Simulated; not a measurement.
# How Sb (Antimony, Pm-3m) expands on warming, part 2 of 3

Wanted: α(T), C_P(T) and B(T) of Sb (Antimony) in the quasi-harmonic approximation.

DFT LDA, scalar-relativistic, plane waves, PAW.

So far. Step 2 (Probe on a coarse mesh): The start is under -4.8 GPa at this level and looks like a metal on this mesh.

This is not the structure that Sb takes at ambient pressure and room temperature (space group No. 166); it is a model or a phase of other conditions.

### 5. A second relaxation

The relaxation is run once more from where the first one ended, as the script does after a large change of volume or of the gap, with mesh and occupations reviewed.

This step: DFT LDA, scalar-relativistic, plane waves, PAW.

The input, input.yaml:

```yaml
crystal:
  lattice:
    - [3.0417094212, 0.0, 0.0]
    - [0.0, 3.0417094212, 0.0]
    - [0.0, 0.0, 3.0417094212]
  atoms:
    - { symbol: Sb, position: [0.0, 0.0, 0.0] }
kpoints:
  mp_grid: { grid: [14, 14, 14] }
hamiltonian:
  xc: lda
scf:
  occupations: { method: gaussian, width: 0.1 }
output:
  forces: true
  stress: true
  eigenvalues: true
  write_density: true
  write_potential: true
  elf: true
  volumetric_format: npy
relax:
  adjacent_minimum: "off"
  f_tol: 0.005
  max_steps: 80
  cell: { stress_tol: 0.05 }
```

Run with:

```sh
dft run input.yaml --threads 4 --pin off --max-ram 8192MiB --backend cpu --events-out ev --progress --plain --runs-dir out
```

Numbers of over 12 decimals in the logs are rounded to 6 here.

The program printed:

```text
[...]
Crystal: 1 atoms, lattice volume = 28.142 Å³
Basis set: ecut = 420 eV, 515 PW (Γ)
Bands: 12, of which v1, the nominal top of the filled ones, is band 8 counted from 1 (7 counted from 0)
Symmetry: 48 space group operations
[...]
k-points: 120 of 2744
[...]
SCF iter   1: F=—  HF=-6335.800465 eV  |F-HF|=—  |Δ(HF+E_count)|=         —  Δρ=6.31e-3  dr2=4.32e-3  ethr=1.77e-3  ⟨swp⟩=5.1  Hψ=8522  notcnv=0
[...]
SCF iter   6: F=-6335.797369 eV  HF=-6335.797369 eV  |F-HF|=5.28e-8  |Δ(HF+E_count)|=   6.58e-7  Δρ=1.90e-5  dr2=4.69e-8  ethr=6.67e-10  ⟨swp⟩=8.2  Hψ=9191  notcnv=0
SCF 1 converged in 6 iterations: F = -6335.797369 eV  dr2 = 4.69e-8
[...]
relax step   1: F+E_penalty+E_count = -6335.79736926 eV  Δ(F+E_penalty+E_count) = +0.000e0 eV  max|allowed force component| = 0.000e0 eV/Å  Δτ_max = 0.0000 Å  P = -0.031 GPa  Ω = 28.142 Å³  (6 SCF iters, dr2 threshold 1.00e-7 eV, accepted)
[...]
SCF iter   4: F=-6335.797369 eV  HF=-6335.797369 eV  |F-HF|=5.46e-12  |Δ(HF+E_count)|=  7.09e-11  Δρ=8.60e-8  dr2=9.76e-13  ethr=1.00e-12  ⟨swp⟩=5.0  Hψ=6785  notcnv=0
SCF 2 converged in 4 iterations: F = -6335.797369 eV  dr2 = 9.76e-13
relax step   2: F+E_penalty+E_count = -6335.79736928 eV  Δ(F+E_penalty+E_count) = -2.239e-8 eV  max|allowed force component| = 0.000e0 eV/Å  Δτ_max = 0.0000 Å  P = -0.031 GPa  Ω = 28.142 Å³  stress off target by 3.13e-2 GPa  SCF on the basis re-selected at this cell (its energy is not comparable with the rows above)  (4 SCF iters)
basis re-selected at this cell: Δ(F+E_penalty+E_count) = -2.239e-8 eV, ΔP = -0.000 GPa vs the last step (what re-selecting the basis moved, of the pressure what is left beyond the Pulay correction that the steps carried, after the strain that the cell walked since its last selection, with what the two solves' SCF thresholds leave and, on support functions, any second-order correction that the steps lacked; it is no measure of the basis error at this ecutwfc). This SCF's stress stands 3.13e-2 GPa from its target on what of the cell is left free (relax.cell.stress_tol is 5.00e-2 GPa) and its largest allowed force component is 0.00e0 eV/Å (relax.f_tol is 5.00e-3 eV/Å): [rest of the remark cut]
SCF converged after 4 iterations
Free energy (F): -6335.797369 eV
[...]
Internal energy: -6335.793646 eV  (E = F + TS)
E sigma→0 (E₀):  -6335.795508 eV
Entropy (-TS):   -0.003723 eV (-3.723 meV/atom)
Fermi energy:    10.498565 eV
[...]
--- Stress (GPa, compression-positive) ---
       -0.031283      -0.000000       0.000000
       -0.000000      -0.031283       0.000000
        0.000000       0.000000      -0.031283
  P = ⅓ Tr σ = -0.0313 GPa (-0.313 kbar)
--- Band table (eV; the first three rows and the last of 120) ---
  k-point 0: bands = [... 4 lower, -18.3759, -2.3250, 13.9357, 13.9357, 13.9357, 17.8837, 17.8837, 19.0898]
  k-point 1: bands = [... 4 lower, -18.3757, -2.2467, 12.9449, 14.0140, 14.0140, 17.9475, 18.4667, 19.6910]
  k-point 2: bands = [... 4 lower, -18.3751, -2.0134, 11.1510, 14.2432, 14.2432, 18.1389, 18.8639, 21.6613]
  k-point 119: bands = [... 4 lower, -18.2901, 6.1899, 8.8391, 8.8391, 8.8391, 15.4567, 15.4567, 15.4567]
--- Relaxed structure (1 steps of the walk, 1 accepted, 1 SCFs on fresh bases) ---
[...]
cell:  # Å, volume = 28.1419 Å³
    - [3.0417094212, 0.0, 0.0]
    - [0.0, 3.0417094212, 0.0]
    - [0.0, 0.0, 3.0417094212]
  atoms:
    - { symbol: Sb, position: [0.0, 0.0, 0.0] }
```

It took 2.4 s on 4 threads of Arm Neoverse V1, shared host; peak memory 0.33 GiB; 6.8 s of CPU time.

Little changed from the start: no atom moved by 0.005 Å and no cell edge by 0.1 %.

This step gave:

```yaml
pressure: -0.03128 GPa
volume_per_atom: 28.14 Å³
```

Valence density in the ac plane at fractional y = 0.000, with atoms of Sb within 0.2 Å of it. It is the smooth field of the valence electrons, not physical close to the nuclei.

Values in e/Å³, 16 rows by 16 columns:
```
19 15  8  3  1  1  0  0  0  0  0  1  1  3  8 15
10  8  4  2  1  1  0  0  0  0  0  1  1  2  4  8
 4  3  2  1  1  0  0  0  0  0  0  0  1  1  2  3
 1  1  1  1  0  0  0  0  0  0  0  0  0  1  1  1
 1  1  1  0  0  0  0  0  0  0  0  0  0  0  1  1
 0  0  0  0  0  0  0  0  0  0  0  0  0  0  0  0
 0  0  0  0  0  0  0  0  0  0  0  0  0  0  0  0
 0  0  0  0  0  0  0  0  0  0  0  0  0  0  0  0
 0  0  0  0  0  0  0  0  0  0  0  0  0  0  0  0
 0  0  0  0  0  0  0  0  0  0  0  0  0  0  0  0
 1  1  1  0  0  0  0  0  0  0  0  0  0  0  1  1
 1  1  1  1  0  0  0  0  0  0  0  0  0  1  1  1
 4  3  2  1  1  0  0  0  0  0  0  0  1  1  2  3
10  8  4  2  1  1  0  0  0  0  0  1  1  2  4  8
19 15  8  3  1  1  0  0  0  0  0  1  1  3  8 15
23 19 10  4  1  1  0  0  0  0  0  1  1  4 10 19
```
Columns run along a (3.0 Å), rows up along c (3.0 Å). Atoms in or near the plane, at fractional coordinates: Sb at (0.00, 0.00).

ELF in the ac plane at fractional y = 0.000, with atoms of Sb within 0.2 Å of it. It is the smooth field of the valence electrons, not physical close to the nuclei.

Ten even steps from '_' (0.00) to '@' (0.55):
```
______::++##%%@@@@@@%%##++::____
____..==**##%%@@@@@@%%##**==..__
::::==++**##%%%%##%%%%##**++==::
++++****##%%%%##**##%%%%##****++
**######%%%%**++==++**%%%%######
%%%%%%%%%%**++------++**%%%%%%%%
@@@@@@%%##++--::::::--++##%%@@@@
@@@@@@##**==--::..::--==**##@@@@
@@@@@@%%##++--::::::--++##%%@@@@
%%%%%%%%%%**++------++**%%%%%%%%
**######%%%%**++==++**%%%%######
++++****##%%%%##**##%%%%##****++
::::==++**##%%%%##%%%%##**++==::
____..==**##%%@@@@@@%%##**==..__
______::++##%%@@@@@@%%##++::____
______::++**%%@@@@@@%%**++::____
```
Columns run along a (3.0 Å), rows up along c (3.0 Å). Atoms in or near the plane, at fractional coordinates: Sb at (0.00, 0.00).

Electrostatic potential energy in the ac plane at fractional y = 0.000, with atoms of Sb within 0.2 Å of it. With pseudopotentials it is smooth inside the atoms' cores, unlike the true potential.

Ten even steps from '0' (-17 eV) to '9' (13 eV):
```
0000036888630000
0000147888741000
0000368898863000
0013578999875310
3346789999987643
6678899999998876
8888999999999888
8889999999999988
8888999999999888
6678899999998876
3346789999987643
0013578999875310
0000368898863000
0000147888741000
0000036888630000
0000036888630000
```
Columns run along a (3.0 Å; values clipped at the 3rd and 97th percentile), rows up along c (3.0 Å). Atoms in or near the plane, at fractional coordinates: Sb at (0.00, 0.00).

### 6. Relaxing to small residual forces and stress

The thresholds are tightened for a last relaxation ahead of the phonons, and where mesh or smearing change with them the cell follows.

input.yaml, the sections that differ from step 5:

```yaml
kpoints:
  mp_grid: { grid: [16, 16, 16] }
scf:
  occupations: { method: methfessel_paxton, width: 0.15 }
output:
  forces: true
  stress: true
  eigenvalues: true
relax:
  adjacent_minimum: "off"
  f_tol: 0.001
  max_steps: 60
  cell: { stress_tol: 0.01 }
# crystal, hamiltonian: as in step 5
```

The program printed:

```text
[...]
Crystal: 1 atoms, lattice volume = 28.142 Å³
Basis set: ecut = 420 eV, 515 PW (Γ)
Bands: 12, of which v1, the nominal top of the filled ones, is band 8 counted from 1 (7 counted from 0)
Symmetry: 48 space group operations
[...]
k-points: 165 of 4096
[...]
k-point 2: bands = [... 4 lower, -18.3361, -2.0638, 11.6620, 14.2263, 14.2263, 18.1299, 18.8401, 21.1651]
  k-point 164: bands = [... 4 lower, -18.2502, 6.2522, 8.8784, 8.8784, 8.8784, 15.4998, 15.4998, 15.4998]
--- Relaxed structure (3 steps of the walk, 3 accepted, 1 SCFs on fresh bases) ---
[...]
cell:  # Å, volume = 28.0601 Å³
    - [3.038758, 0, 0]
    - [0, 3.038758, 0.0]
    - [0, 0.0, 3.038758]
  atoms:
    - { symbol: Sb, position: [0.0, 0.0, 0.0] }
[key lines of the parts left out:]
SCF converged after 6 iterations
Free energy (F): -6335.794730 eV
Fermi energy:    10.582371 eV
P = ⅓ Tr σ = -0.0006 GPa (-0.006 kbar)
```

Run time: 4.1 s. Hardware: 4 threads; peak memory 0.36 GiB; 15 s of CPU time.

Little changed from the start: no atom moved by 0.005 Å and no cell edge by 0.1 %.

Numbers from this step:

- pressure: -5.95e-4 GPa
- volume per atom: 28.06 Å³

The residual pressure is -5.9e-4 GPa, small enough for phonons.

### 7. A faulty attempt

This input was changed on purpose, to see how the program answers.

The input, input.yaml:

```yaml
crystal:
  lattice:
    - [3.0387584953, 0.0, 0.0]
    - [0.0, 3.0387584953, 0.0]
    - [0.0, 0.0, 3.0387584953]
  atoms:
    - { symbol: Sb, position: [0.0, 0.0, 0.0] }
kpoints:
  mp_grid: { grid: [16, 16, 16] }
hamiltonian:
  xc: lda
scf:
  occupations: { method: methfessel_paxton, width: 0.15 }
  max_iter: 50
output:
  eigenvalues: true
phonons:
  method: dfpt
  thermal_expansion: {}
```

The program printed:

```text
Error: invalid value for `phonons.thermal_expansion`: set with method: dfpt but no qmesh, whose force constants give each cell's vibrations; set qmesh ([6, 6, 6], say) or remove thermal_expansion
```

Run time: 0.01 s. Hardware: 4 threads; peak memory 0.05 GiB.

The input was rejected at the start.

The program's message: “Error: invalid value for `phonons.thermal_expansion`: set with method: dfpt but no qmesh, whose force constants give each cell's vibrations; set qmesh ([6, 6, 6], say) or remove thermal_expansion”

The fault put into the input: thermal expansion with neither a supercell nor a q mesh.

### 8. The quasi-harmonic study

The study relaxes the crystal at several strains, solves the phonons on some of them and minimises the free energy at each temperature (static energy, vibrations, the electrons in a metal, and PV under a set pressure); the q-mesh sets how far the force constants reach.

input.yaml, the sections that differ from step 7:

```yaml
scf:
  occupations: { method: methfessel_paxton, width: 0.15 }
phonons:
  method: dfpt
  qmesh: [2, 2, 2]
  temperatures: { t_max: 800.0, t_step: 50 }
  thermal_expansion: {}
# crystal, kpoints, hamiltonian, output: as in step 7
```

The program printed:

```text
The last accepted step is kept in <dir> (removed where the run ends without a failure and the disk answers)
Engine: dft, aarch64-unknown-linux-gnu
Pseudopotentials: kind: paw
Pseudopotential: Sb, paw, valence charge 15, recommended cutoff 420 eV (normal), Sb.paw
Functional definition: SPW92
  exchange = slater_x
  correlation = pw_c
Crystal: 1 atoms, lattice volume = 28.060 Å³
Basis set: ecut = 487.2 eV, 691 PW (Γ), exchange–correlation on 48×48×48 points (8 copies of the dense FFT grid, shifted against one another)
Bands: 12, of which v1, the nominal top of the filled ones, is band 8 counted from 1 (7 counted from 0)
Symmetry: 48 space group operations
Space group: Pm-3m (ITA 221), of the structure as read, at distance tolerance 3.0e-5 Å
k-points: 165 of 4096
Non-local potential: Sb, projectors of the file, l = 0: 2, l = 1: 2, l = 2: 2, l = 3: 2
PAW form: soft (Blöchl's): semilocal exchange-correlation on the pseudo side does not see the compensation charge
PAW frozen core: Sb, regenerated for the run's functional, and the local potential with it (the file was generated under x = pbe(κ = 0.804, μ = 0.219515), c = pbe(β = 0.066725))
PAW one-centre angular grid: Sb, 590 points (default); XC on 64 Gauss nodes
Initial density: superposition of atomic densities (neutral atoms: chi_scale 0, normalization atom), corrected by the library's trained network
Initial wavefunctions: pseudopotential atomic-orbital guess
Functional: x = slater, c = lda
SCF iter   1: F=—  HF=-6335.798989 eV  |F-HF|=—  |Δ(HF+E_count)|=         —  Δρ=6.32e-3  dr2=4.25e-3  ethr=1.77e-3  ⟨swp⟩=5.1  Hψ=11563  notcnv=0
preconditioner: auto → none  [metal: Δε(μ)=0.102 eV  Ē_g=12.591 eV  σ=0.150 eV  W_gap=0.46  n_scr=6 (ndim 8)  ℏωp=15.7 eV  f_vac=0.000  D(μ)=0.21/eV (n_scr^D=0)  sad-step TF]
SCF iter   2: F=—  HF=-6335.796496 eV  |F-HF|=—  |Δ(HF+E_count)|=   2.49e-3  S|Δr|=    0.00e0  Δρ=3.55e-3  dr2=1.41e-3  ethr=2.83e-5  ⟨swp⟩=1.8  Hψ=3546  notcnv=0
SCF iter   3: F=—  HF=-6335.795888 eV  |F-HF|=—  |Δ(HF+E_count)|=   6.08e-4  S|Δr|=    0.00e0  Δρ=3.58e-4  dr2=1.78e-5  ethr=9.43e-6  ⟨swp⟩=2.0  Hψ=2738  notcnv=0
SCF iter   4: F=—  HF=-6335.795884 eV  |F-HF|=—  |Δ(HF+E_count)|=   4.17e-6  S|Δr|=    0.00e0  Δρ=2.12e-4  dr2=6.90e-6  ethr=1.19e-7  ⟨swp⟩=2.0  Hψ=3154  notcnv=0
SCF iter   5: F=—  HF=-6335.795879 eV  |F-HF|=—  |Δ(HF+E_count)|=   4.83e-6  S|Δr|=    0.00e0  Δρ=5.75e-5  dr2=4.86e-7  ethr=4.60e-8  ⟨swp⟩=2.1  Hψ=2808  notcnv=0
SCF iter   6: F=—  HF=-6335.795878 eV  |F-HF|=—  |Δ(HF+E_count)|=   3.29e-7  S|Δr|=    0.00e0  Δρ=1.31e-5  dr2=2.09e-8  ethr=3.24e-9  ⟨swp⟩=2.1  Hψ=3142  notcnv=0
[...]
Fermi energy:    10.582411 eV
--- Per-component energies (eV) ---
  E_band       = -157.972475
  E_kinetic    = 208.924083
  E_local      = -1528.310241  (includes V_loc(G=0)·N_el)
  E_nonlocal   = 366.458041
  E_hartree    = 694.065438
  E_xc         = -138.327142
  E_vxc        = -97.924894  (∫ρ·V_xc dr)
  E_paw        = -4426.604779  (= ΣΔE_a)
  E_vpaw       = -495.250297  (= ΣTr[D̂ρ^β])
  E_aug_tail   = -0.000001  (compensation charges beyond the density's cutoff)
  E_ewald      = -1512.561384
  E_core_change = 0.558824  (= ΣΔE_core)
  E_smearing   = 0.001282  (= −TS)
  E_closure    = -0.000000  (closes the sum)
  Σ components = -6335.795878   (vs F -6335.795878, Δ=0.00e0)
--- Forces (eV/Å), atoms counted from 1 ---
  atom   1  Sb    -0.00000000     0.00000000     0.00000000
  max |Σ_I F_I| component: 1.97e-31 eV/Å
--- Stress (GPa, compression-positive) ---
       -0.001986      -0.000000       0.000000
        0.000000      -0.001986       0.000000
        0.000000       0.000000      -0.001986
  P = ⅓ Tr σ = -0.0020 GPa (-0.020 kbar)
--- Band table (eV; the first three rows and the last of 165) ---
  k-point 0: bands = [... 4 lower, -18.3378, -2.3030, 13.9879, 13.9879, 13.9879, 17.9339, 17.9339, 19.1552]
  k-point 1: bands = [... 4 lower, -18.3376, -2.2429, 13.1925, 14.0482, 14.0482, 17.9828, 18.4400, 19.5927]
  k-point 2: bands = [... 4 lower, -18.3371, -2.0633, 11.6618, 14.2258, 14.2258, 18.1295, 18.8398, 21.1648]
  k-point 164: bands = [... 4 lower, -18.2513, 6.2529, 8.8784, 8.8784, 8.8784, 15.4996, 15.4996, 15.4996]
── thermal expansion: 3 new cells, 3 in all ──
thermal expansion: relaxation of cell 2
thermal expansion: relaxation of cell 3
── thermal expansion: 2 new cells, 5 in all ──
thermal expansion: relaxation of cell 4
thermal expansion: lower-state search of cell 4
thermal expansion: electrons of cell 4
thermal expansion: phonons of cell 4
WARN: thermal expansion, phonons of cell 4: eigensolver did not converge (k=4): 1 band(s) unlocked after 20 sweeps at ethr=1.00e-12 eV (lowest unlocked band 11, counted from 0; max residual 1.91e-6 eV among the unlocked bands, 1.91e-6 eV over every band)
WARN: thermal expansion: eigensolver_not_converged in the phonons of 1 cell: 4
WARN: thermal expansion: vibrations_at_or_below_zero in the phonons of 1 cell: 4
this run last wrote the structure of step 1 to <dir>
--- Relaxed structure (1 steps of the walk, 1 accepted, 0 SCFs on fresh bases) ---
  F+E_penalty+E_count = -6335.79587844 eV   max|allowed force component| = 0.000e0 eV/Å
  atoms:
    - { symbol: Sb, position: [0.0, 0.0, 0.0] }
--- Thermal expansion: 5 cells in 2 rounds, 0 GPa ---
  no lower state was reached at cell 4; its state was not examined: fill_not_monotonic
  not told: vibrations stand at or below zero in cell 4 (0.375 modes a cell, the lowest at -100.9 cm⁻¹): the crystal is at no minimum there, or its k-points are too few: type the crystal that it becomes, another pressure, or a denser kpoints.mp_grid, in a new run
  eigensolver_not_converged in the phonons of 1 cell: 4
  vibrations_at_or_below_zero in the phonons of 1 cell: 4
Error: vibrations stand at or below zero in cell 4 (0.375 modes a cell, the lowest at -100.9 cm⁻¹): the crystal is at no minimum there, or its k-points are too few: type the crystal that it becomes, another pressure, or a denser kpoints.mp_grid, in a new run
[key lines of the parts left out:]
SCF converged after 8 iterations
Free energy (F): -6335.795878 eV
```

Elapsed: 47 s, on 4 threads; peak memory 0.98 GiB.

The run ended with an error.

The program's message: “vibrations stand at or below zero in cell 4 (0.375 modes a cell, the lowest at -100.9 cm⁻¹): the crystal is at no minimum there, or its k-points are too few: type the crystal that it becomes, another …”

[end of part 2 of 3]

[Logs are printed without paths, hosts, clocks, repeated set-up lines and the standing remarks that a program may print on its own settings, such as how far it seeks lower states.]

[Hosts, paths, dates, database ids (printed as entryN), source tags and the programs' standing remarks are cut or masked in the printed files.]

[A step with changed settings may run another functional than the one named; its input shows which.]
